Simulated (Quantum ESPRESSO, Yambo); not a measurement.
# A GW chain in Yambo: SnSe2 (1T monolayer), part 3 of 3

Aim: the G0W0 gap of SnSe2 (1T monolayer) on PBE, step by step.

Quantum ESPRESSO 7.5 and Yambo 5.3.0; PBE and many-body steps on it, plane waves. Known limits of the many-body steps: not at the basis limit; no spin-orbit coupling.

So far. Step 4 (Bands along the symmetry lines): The gap is 0.783 eV, −0.059 eV from the run before at this level. Step 5 (Empty states on the mesh, 6×6×1 mesh, 98 bands): On this mesh the gap is 0.793 eV.

### Step 7. Screening and self-energy, 6×6×1 mesh, 98 bands, screening to 74.8 eV

G0W0 replaces the xc potential by the self-energy, built once from these orbitals. Only a window of levels is corrected, while the sums run over the empty bands that the input names.

This step: G0W0 on PBE, plane waves, norm-conserving pseudopotentials.

gw1.in reads:

```
HF_and_locXC
gw0
dyson
ppa
em1d
rim_cut
rim_w
RandQpts= 3000000
RandGvec= 100 RL
CUTGeo= "slab z"
RandGvecW= 9 RL
EXXRLvcs= 104 Ry
VXCRLvcs= 416 Ry
Chimod= "HARTREE"
% BndsRnXp
 1 | 98 |
%
NGsBlkXp= 5.5 Ry
% LongDrXp
 1 | 1 | 0 |
%
% GbndRnge
 1 | 98 |
%
DysSolver= "n"
ExtendOut
PPAPntXp= 27.21138 eV
% QPkrange
 2 | 2 | 34 | 37 |
 4 | 4 | 34 | 37 |
 1 | 1 | 34 | 37 |
%
```

Launch:

```bash
$ OMP_NUM_THREADS=2 mpirun -n 4 yambo -F gw1.in -J gw1 -C gw1 > gw1.log
```

The log of the run:

```text
 Yambo, version 5.3.0

 [02] CORE Variables Setup
 =========================

  [... cell, symmetries and grids as in the set-up ...]

  [02.05] Energies & Occupations
  ==============================

  [X] === General ===
  [X] Electronic Temperature                        :  0.000000  0.000000 [eV K]
  [X] Bosonic    Temperature                        :  0.000000  0.000000 [eV K]
  [X] Finite Temperature mode                       : no
  [X] El. density                                   :  0.35918E+24 [cm-3]
  [X] Fermi Level                                   :  0.130244 [eV]

  [X] === Gaps and Widths ===
  [X] Conduction Band Min                           :  0.793471 [eV]
  [X] Valence Band Max                              :  0.000000 [eV]
  [X] Filled Bands                                  :   35
  [X] Empty Bands                                   :   36   98
  [X] Direct Gap                                    :  1.097955 [eV]
  [X] Direct Gap localized at k                     :   4
  [X] Indirect Gap                                  :  0.793471 [eV]
  [X] Indirect Gap between kpts                     :   2   4
  [X] Last valence band width                       :  0.765718 [eV]
  [X] 1st conduction band width                     :  1.360905 [eV]

 [03] Transferred momenta grid and indexing
 ==========================================

 IBZ Q-points                                      :   7
 BZ  Q-points                                      :   36

 K/Q-points units:
 rlu = crystal or reduced units; cc = cartesian coordinates; iku = interal k-units

 Q [1]          [rlu]:  0.000000  0.000000  0.000000
 Q [2]          [rlu]:  0.44728E-18  0.16667       0.0000
 Q [3]          [rlu]:  0.89455E-18  0.33333       0.0000
 Q [4]          [rlu]: -0.13418E-17 -0.50000       0.0000
 Q [5]          [rlu]:  0.166667  0.166667  0.000000
 Q [6]          [rlu]:  0.166667  0.333333  0.000000
 Q [7]          [rlu]:  0.333333  0.333333  0.000000

 [04] Coloumb potential Random Integration (RIM)
 ===============================================

 Performing RIM of v_slab

  [04.01] RIM initialization
  ==========================

  * Diagonal components only detected *

  8 x (sBL volume)        :  0.041913 [a.u.]
  sBZ random points       :  3000000
  Points outside the sBZ  :  24000829
  RL volume               :  0.188608 [a.u.]
  Integrated volume       :  0.188602 [a.u.]

  [04.02] RIM integrals
  =====================

  Gamma point sphere radius             :  0.038790 [a.u.]
  Points outside the sphere             :  2398884
  [Int_sBZ(q=0) 1/q^2]*(Vol_sBZ)^(-1/3) =:  7.486587
                                 should be <:  7.795600

  Summary of Coulomb integrals for non-metallic bands |Q|[au] RIM/Bare

  Q [1] 0.100000E-4 0.960361 * Q [2] 0.165203 0.996423
  Q [5] 0.286140 1.024334 * Q [3] 0.330407 1.023185
  Q [6] 0.437087 1.017525 * Q [4] 0.495610 1.014631
  Q [7] 0.572281 1.011285
  Non-periodic chartesian directions : none
  Optical renormalization            :  28.34589 [au]
  Polarizability dimension           : length

 [05] Coloumb potential CutOffslab
 =================================

 Cut directionsZ
 Slab Cutoff:Z
 Symmetry test passed : yes

 [06] Dipoles
 ============

  [06.01] Setup: observables and procedures
  =========================================

  [WARNING] [x,Vnl] slows the Dipoles computation. To neglect it rename the ns.kb_pp file

 [07] Dynamic Dielectric Matrix (PPA)
 ====================================

 [WR./gw1//ndb.pp]---------------------------------------------------------------
  Brillouin Zone Q/K grids (IBZ/BZ)                :    7   36    7   36
  RL vectors                                       :  27517 [WF]
  Coulomb cutoff potential                         : slab z
  Electronic Temperature                           :  0.000000 [K]
  Bosonic    Temperature                           :  0.000000 [K]
  PPA    diel. fun.  energies                      : Perdew, Burke & Ernzerhof(X)+Perdew, Burke & Ernzerhof(C)
  wavefunctions                                    : Perdew, Burke & Ernzerhof(X)+Perdew, Burke & Ernzerhof(C)
  Global Gauge                                     : length
  X matrix size                                    :   329
  X band range                                     :    1   98
  X e/h energy range                               : -1.000000 -1.000000 [eV]
  X Time ordering                                  : R
  X Hxc Kernel                                     : HARTREE
  X Drude frequency                                :  0.000000  0.000000
  X poles                                          :  100.0000 [o/o]
  RL vectors in the sum                            :  27517
  [r,Vnl] included                                 : yes
  Field direction                                  :  0.707107E-5  0.707107E-5   0.00000
  BZ energy Double Grid                            : no
  BZ energy DbGd points                            : 0
  BZ Q point size factor                           : -1.000000
  X Optical Averaged directions                    : none

 [08] Local Exchange-Correlation + Non-Local Fock
 ================================================

 [VXC] Plane waves :  188435
 [EXS] Plane waves :  23595

 QP @ state[ 1 ] K range:  1  2
 QP @ state[ 1 ] b range:   34   37
 QP @ state[ 2 ] K range:   4   4
 QP @ state[ 2 ] b range:   34   37

 [xc] Functional : Perdew, Burke & Ernzerhof(X)+Perdew, Burke & Ernzerhof(C)
 [xc] LIBXC used to calculate xc functional
  PP Number of Atomic Species                      :  2
  NLCC RL compoments                               :  188435
  PP Number of Atomic Species                      :  2
  NLCC RL compoments                               :  188435

 [xc] E_xc :  -68.29967 [Ha]
      E_xc :  -136.5993 [Ry]

  Local XC kind (lXC) : Perdew, Burke & Ernzerhof(X)+Perdew, Burke & Ernzerhof(C)
  Non-Local XC kind (nlXC) : Hartree-Fock

  Corrections @ K [1] :  [eV]
 <34|nlXC|34> = -16.39322  0.11414E-16 <34|lXC|34> = -14.46275  0.000000
 <35|nlXC|35> = -16.39316  0.86900E-17 <35|lXC|35> = -14.46270  0.000000
 <36|nlXC|36> = -10.20052 -0.42984E-17 <36|lXC|36> = -13.19865  0.18882E-15
 <37|nlXC|37> = -7.444920  0.14830E-17 <37|lXC|37> = -11.34876 -0.18882E-15

  Corrections @ K [2] :  [eV]
 <34|nlXC|34> = -15.67260 -0.43786E-17 <34|lXC|34> = -12.98772 -0.37763E-15
 <35|nlXC|35> = -16.41326  0.41995E-17 <35|lXC|35> = -14.45777  0.12299E-15
 <36|nlXC|36> = -10.79606 -0.99870E-18 <36|lXC|36> = -14.21541  0.47204E-16
 <37|nlXC|37> = -6.998521 -0.10171E-17 <37|lXC|37> = -10.94432  0.35403E-16

  Corrections @ K [4] :  [eV]
 <34|nlXC|34> = -16.01131 -0.60409E-17 <34|lXC|34> = -13.46437 -0.47204E-16
 <35|nlXC|35> = -16.32304 -0.33282E-17 <35|lXC|35> = -14.16550  0.000000
 <36|nlXC|36> = -9.762676  0.13830E-17 <36|lXC|36> = -12.75160 -0.47204E-16
 <37|nlXC|37> = -7.060783  0.13487E-17 <37|lXC|37> = -11.14237 -0.21832E-15

 [09] Dyson equation: Newton solver
 ==================================

  [09.01] RIM-W interpolation
  ===========================

  [WARNING] RIM-W works only for 2D semiconductors with slab cutoff
  Found compatible q grid: 2D
  q_min[ 1 ]:  0.16667      0.61315E-12   0.0000     [rlu]
   0.166667  0.083333  0.000000 [iku]
  q_min[ 2 ]:  0.44728E-18  0.16667       0.0000     [rlu]
   0.49686E-11  0.16667       0.0000     [iku]
  G-vectors :   9
  G-vectors loaded:   61
  Number of interpolated frequencies:  2

  Evaluating coefficients q = 0
  Evaluating coefficients q = 0

  [09.02] RIM-W integrals
  =======================

  8 x (sBL volume)        :  0.041913 [a.u.]
  sBZ random points       :  3000000
  Points outside the sBZ  :  24000829
  RL volume               :  0.188608 [a.u.]
  Integrated volume       :  0.188602 [a.u.]

  [09.03] RIM integrals
  =====================

  Comparison between head Wc = W - v averages: < Wc > [au] RIM-W/RIM

   < -Wc [Q = 1] > 0.332867E-1 0.414262E-4 * < -Wc [Q = 2] > 0.005507 0.005341
   < -Wc [Q = 3] > 0.001066 0.001046 * < -Wc [Q = 4] > 0.368512E-3 0.364431E-3
   < -Wc [Q = 5] > 0.001540 0.001510 * < -Wc [Q = 6] > 0.524278E-3 0.519236E-3
   < -Wc [Q = 7] > 0.254720E-3 0.253475E-3

  Comparison between head Wc = W - v averages: < Wc > [au] RIM-W/RIM

   < -Wc [G = 1,G`=0] > 0.332867E-1 0.414262E-4 * < -Wc [G = 2,G`=0] >-0.001763 0.000000
   < -Wc [G = 3,G`=0] >-0.001763 0.000000 * < -Wc [G = 4,G`=0] >-0.260347E-4  0.00000
   < -Wc [G = 5,G`=0] >-0.260157E-4  0.00000 * < -Wc [G = 6,G`=0] > 0.149710E-3  0.00000
   < -Wc [G = 7,G`=0] > 0.149686E-3  0.00000 * < -Wc [G = 8,G`=0] >-0.227525E-4  0.00000
   < -Wc [G = 9,G`=0] >-0.227506E-4  0.00000

 [10] G0W0 (W PPA)
 =================

 [  GW  ] Bands range     :    1   98
 [GW/PPA] G damping       :  0.100000 [eV]

 QP @ state[ 1 ] K range:  1  2
 QP @ state[ 1 ] b range:   34   37
 QP @ state[ 2 ] K range:   4   4
 QP @ state[ 2 ] b range:   34   37

  Sc/G bands                                       :    1   98
  Sc/G damping                                     :  0.100000 ev
  Sc bands terminator                              : no
  Sx RL components                                 :  23595

  QP @ state[ 1 ] K range                          :  1  2
  QP @ state[ 1 ] b range                          :   34   37
  QP @ state[ 2 ] K range                          :   4   4
  QP @ state[ 2 ] b range                          :   34   37
  GF energies kind                                 : Perdew, Burke & Ernzerhof(X)+Perdew, Burke & Ernzerhof(C)
  GF WF`s kind                                     : Perdew, Burke & Ernzerhof(X)+Perdew, Burke & Ernzerhof(C)
  Xs energies kind                                 : Perdew, Burke & Ernzerhof(X)+Perdew, Burke & Ernzerhof(C)
  Xs WF`s kind                                     : Perdew, Burke & Ernzerhof(X)+Perdew, Burke & Ernzerhof(C)

 [14] Game Over & Game summary
```

This step gave:

- G0W0 gap on the points computed: 1.877 eV
- starting gap on the mesh: 0.7935 eV
- k of the valence top: 0, 0.1667, 0
- k of the conduction bottom: 0, -0.5, 0
- least direct G0W0 gap on the computed points: 2.251 eV
- Z at the valence top: 0.7483
- Z at the conduction bottom: 0.7643

The gap on the mesh goes from 0.79 eV to 1.88 eV, a correction of +1.08 eV. The start differs from the 0.84 eV found before because the two sample other k points.

Limits: finite bands, cutoff and mesh; no spin-orbit coupling. v1 is the top filled band, c1 the lowest empty one. Levels before and after the correction, in eV, zero at the valence-band top of each column:

```
           conduction bottom  valence top
Kohn-Sham               0.79         0.00
     G0W0               1.88         0.00
```

```
                    level  energy (eV)
Kohn-Sham  (0 0.167 0) v2       -0.850
Kohn-Sham  (0 0.167 0) v1        0.000
Kohn-Sham  (0 0.167 0) c1        2.154
Kohn-Sham  (0 0.167 0) c2        3.812
Kohn-Sham   (0 -0.5 0) v2       -0.643
Kohn-Sham   (0 -0.5 0) v1       -0.304
Kohn-Sham   (0 -0.5 0) c1        0.793
Kohn-Sham   (0 -0.5 0) c2        4.101
     G0W0  (0 0.167 0) v2       -1.103
     G0W0  (0 0.167 0) v1        0.000
     G0W0  (0 0.167 0) c1        3.447
     G0W0  (0 0.167 0) c2        4.781
     G0W0   (0 -0.5 0) v2       -0.846
     G0W0   (0 -0.5 0) v1       -0.374
     G0W0   (0 -0.5 0) c1        1.877
     G0W0   (0 -0.5 0) c2        5.099
```

### Step 8. Where the time went

Times are wall times on the hardware named with each run, good to a factor of about two.

```
                          step     time  memory (GiB)
                    relaxation     60 s           1.5
                  ground state     36 s           1.8
bands along the symmetry lines     12 s           1.6
      empty states on the mesh     17 s           1.3
```

### Step 9. What came out

```json
{
  "PBE gap": "0.78 eV, indirect",
  "G0W0 gap on the mesh": "1.88 eV",
  "GW settings": "6×6×1 mesh, 98 bands, screening to 74.8 eV, Godby-Needs plasmon pole",
  "known limits": "not at the basis limit; no spin-orbit coupling"
}
```

In words: G0W0 moves the gap on the mesh from 0.79 eV to 1.88 eV (+1.08 eV), with Z of 0.75 and 0.76 at the edges. Only 3 of the mesh's irreducible points were corrected, so a valley elsewhere could overtake. The dearest step here is «screening and self-energy». Bands and cutoff are finite, so the gap is not at the basis limit. The miss can reach some tenths of an eV and take either sign; the mesh is an error of its own. In the G0W0 run levels were corrected at 3 k points alone, so a gap called «on the mesh» is the least over those, and an edge elsewhere would be missed. The many-body steps are scalar-relativistic: spin-orbit coupling is not in them.

[Paths, hosts, dates, memory and timing lines, banners, echoed tables and standing remarks are left out of the program output.]

[Logs are printed without paths, hosts, clocks, repeated set-up lines and the standing remarks that a program may print on its own settings, such as how far it seeks lower states.]

[Runs of the session that timed out or met a known fault of the program may be left out.]

[Hosts, paths, dates, database ids (printed as entryN), source tags and the programs' standing remarks are cut or masked in the printed files.]
